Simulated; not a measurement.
# Splitting and covalency of the σ-bonded e_g levels at the R point in hypothetical cubic CaAuO₃

## What is wanted

A group that models oxide electrodes or contacts often needs a small tight-binding Hamiltonian in place of a full band calculation. For a perovskite its main parameter is the hopping between the metal d orbitals and the oxygen p orbitals that point at them. This memo asks three things of CaAuO₃: how far that hopping splits the e_g levels at the zone corner R, how much gold d character the antibonding state has, and how the hopping changes when the bond is stretched.

The compound is hypothetical in this form: an ideal cubic perovskite cell, relaxed in the local density approximation (LDA) without spin polarisation.

## The model

The starting point is a Slater-Koster Hamiltonian with orthogonal Au d and O p orbitals and hopping between nearest neighbours only. The z² orbital couples to p along the z axis with $V_{pd\sigma}$, and to p along x and y with $-V_{pd\sigma}/2$. The two anions on an axis enter the Bloch sum with opposite signs, which gives a factor $2\sin(ka/2)$, with $a$ the cell edge. At Γ the sines vanish and d and p decouple. At R each sine is one, and the squared coupling is

$$4V_{pd\sigma}^2\left(1+\tfrac14+\tfrac14\right)=6V_{pd\sigma}^2 .$$

The three bond-directed p Bloch states are themselves coupled pairwise at R by $-4t_{pp}$. Their symmetric combination drops by $8t_{pp}$, and the e_g pair rises by $4t_{pp}$ to $\varepsilon_p'$. What remains is a two-level problem:

$$E_\pm=\frac{\varepsilon_d+\varepsilon_p'}{2}\pm\rho,\qquad \rho=\sqrt{\delta^2+6V_{pd\sigma}^2},\qquad \delta=\frac{\varepsilon_d-\varepsilon_p'}{2}.$$

The d weight of the upper state is $w_d=\tfrac12(1+\delta/\rho)$.

For the bond length, Harrison's argument runs as follows. Outside its muffin-tin sphere an orbital of angular momentum $l$ falls off as $r^{-l-1}$. Expanding that tail about a neighbour at distance $d$, in waves of angular momentum $l'$, costs $l'$ derivatives, so the hopping goes as $d^{-(l+l'+1)}$, which is $d^{-5}$ between d orbitals. The p states are instead treated as nearly free electrons, whose energies scale as $d^{-2}$. The geometric mean of the two gives $V_{pd}\propto d^{-7/2}$.

| quantity | symbol | value | unit | origin |
| --- | --- | --- | --- | --- |
| metal-anion distance | $d$ | 1.981 | Å | from the cell |
| on-site level of the e_g orbitals, from the Fermi level | $\varepsilon_d$ | −2.813 | eV | computed [1] |
| on-site level of the anion p orbital along the bond | $\varepsilon_{p\sigma}$ | −3.606 | eV | computed [1] |
| size of the hopping z² to p_z along z | $∣V_{pd\sigma}∣$ | 2.580 | eV | computed [1] |
| size of the hopping t₂g to p across the bond | $∣V_{pd\pi}∣$ | 1.142 | eV | computed [1] |
| size of the hopping between bond-directed p orbitals of neighbouring anions | $t_{pp}$ | 0.6755 | eV | computed [1] |
| left out of the model: hopping z² to z² on the next metal site along z (at R it adds about −3 times this to ε_d, at Γ about +3 times) | $V_{dd\sigma}$ | 0.224 | eV | computed [1] |
| metal-anion distance in a cell of changed volume | $d'$ | 2.019 | Å | from the cell |

[1] Computed: unnamed code, constrained RPA on LDA, plane waves, PAW.

The levels and hoppings were obtained by projecting the LDA bands onto localised orbitals, and they belong to that choice of orbitals and energy window. Energies are counted from the Fermi level.

## The working

**Oxygen level at R.**

$$\varepsilon_p'=\varepsilon_{p\sigma}+4t_{pp}=-3.606+4\times0.6755=-0.9040\ \text{eV}$$

On site, d lies above p. At R the p dispersion has reversed that order.

**Half the level difference.**

$$\delta=\frac{-2.813-(-0.9040)}{2}=-0.9545\ \text{eV}$$

**Half the splitting.**

$$\rho=\sqrt{(-0.9545)^2+6\times2.580^2}=6.391\ \text{eV}$$

Under the root, the hopping term is about 40 eV² and the level term about 0.9 eV². The splitting is therefore nearly proportional to $V_{pd\sigma}$: one per cent in the hopping is one per cent in the splitting.

**The two levels and their splitting.**

$$E_+=\frac{-2.813-0.9040}{2}+6.391=4.532\ \text{eV}$$

$$E_-=\frac{-2.813-0.9040}{2}-6.391=-8.249\ \text{eV}$$

$$E_+-E_-=2\times6.391=12.78\ \text{eV}$$

**Covalency of the antibonding state.**

$$w_d=\frac12\left(1+\frac{-0.9545}{6.391}\right)=0.425$$

**Rise of the σ\* band from Γ to R.** At Γ the model leaves the e_g level at $\varepsilon_d$, so

$$W_{\sigma^*}=4.532-(-2.813)=7.345\ \text{eV}.$$

**σ against π hopping.**

$$\left|\frac{V_{pd\sigma}}{V_{pd\pi}}\right|=\frac{2.580}{1.142}=2.26$$

**Stretched bond.**

$$|V'_{pd\sigma}|=2.580\times\left(\frac{1.981}{2.019}\right)^{7/2}=2.414\ \text{eV}$$

$$\delta V=2.414-2.580=-0.166\ \text{eV}$$

## Comparison and causes

The references are Kohn-Sham levels of the same LDA calculation, solved directly, and a new projection at the larger volume. Since the parameters come from the same bands, the levels test the truncation to nearest neighbours and not the LDA.

| quantity | by hand | reference | unit | hand value less reference |
| --- | --- | --- | --- | --- |
| antibonding e_g level at R, against the Kohn-Sham level solved directly | 4.532 | 4.799 (a) | eV | −0.27 |
| bonding e_g level at R | −8.249 | −8.611 (a) | eV | +0.36 |
| splitting | 12.78 | 13.41 (a) | eV | −0.63 (−4.7 %) |
| antibonding level at R less the e_g level at Γ | 7.345 | 6.966 (a) | eV | +0.38 (+5.4 %) |
| hopping at the changed volume, against a new projection there | 2.414 | 2.380 (a) | eV | +0.034 (+1.4 %) |
| change of the hopping | −0.166 | −0.200 (a) | eV | +0.0340 (+17.0 %) |

(a) Full calculation, as in [1].

**At Γ the cause can be shown.** The direct calculation puts the e_g level there at 4.799 − 6.966, or about −2.2 eV, well above the model's −2.813 eV. Hopping between neighbouring gold d orbitals, left out of the model, adds about three times 0.224 eV, or roughly 0.7 eV, and so accounts for the difference to within a few hundredths of an eV.

**At R the same term changes sign** and lowers the d level by roughly 0.7 eV. Each state follows in proportion to its d weight: the bonding level falls by about 0.4 eV, which removes its miss, but the antibonding level falls by about 0.3 eV, which doubles its miss.

The sum of the two levels shows what else is needed, because it equals the sum of the diagonal levels whatever the coupling. It is about −3.8 eV in the direct calculation and about −3.7 eV in the model. This near agreement rests on cancellation: if the d level is lower by 0.7 eV, the p level must be higher by about 0.6 eV. No single omitted hopping between bond-directed p orbitals reaches 0.1 eV in the projection, so this rise must be the sum of many small terms, those between parallel bonds among them.

Both shifts push the diagonal levels further apart, which widens the splitting by only 0.2 to 0.3 eV. The remaining 0.4 eV or so would need an effective p-d coupling about 3 % stronger, plausibly from more distant p-d pairs.

**For the stretched bond**, the close value of the hopping itself means little, because the starting hopping was put in. The test is the change, which the model makes 17 % too small. Rounding of the bond lengths accounts for at most about 3 %. The computed change corresponds to an exponent a little above 4. Giving the p orbital a muffin-tin tail as well, with $l=1$ and $l'=2$ in the rule above, yields exactly 4. The full calculation supports that change only in part: the hopping between neighbouring oxygen p orbitals falls with an exponent of roughly 2.6, between the 2 of free electrons and the 3 of muffin-tin tails.

## Answer and doubt

The model splitting is 12.78 eV, about 5 % below the direct LDA value of 13.41 eV, which should be preferred where only the number is needed. The antibonding state at R is about 40 % gold d: the model gives 0.425, and the corrected diagonal levels would bring it to roughly 0.38. For small changes of bond length near this volume, an exponent of about 4 serves better than 7/2.

To do better, one would take the complete two-by-two e_g block at R from the projection, with all distances summed, which would separate the level shifts from the extra coupling. A projection in a compressed cell would test the exponent. For a real material the stable structure and magnetic state must be found first, since tilted octahedra bend the Au–O–Au bonds and weaken the σ coupling between cells.

## What the misses say about CaAuO₃

The splitting is set by the Au–O σ bond and hardly at all by the distance between the gold and oxygen levels, which is why a model with tenths of an eV wrong in both levels still comes within 5 %. The character of the states is more delicate. The empty antibonding state at R is mostly oxygen, and the neglected terms strengthen that result. The formal charge Au⁴⁺ is thus bookkeeping: the holes it implies are shared with the oxygen σ orbitals. The missing gold-gold term, plain at Γ, shows that a quantitative band model in these projected orbitals also needs hopping between neighbouring gold sites. That term is an effective one: its sign is opposite to that expected from plain σ overlap of two z² orbitals, so it does not measure how far the 5d orbitals extend.

Measured cost of this study's runs, whether or not they are used above (LDA, CaAuO3, 5 atoms, cutoff 420 eV), all on 4 threads of Arm Neoverse V2, shared host:

| run | k-mesh | screening k-mesh | runs | wall time |
| --- | --- | --- | --- | --- |
| cell relaxation | 6×6×6 | – | 1 | 4.9 s |
| SCF and constrained RPA | 8×8×8 | 4×4×4 | 2 | 2.2 to 2.3 min each |
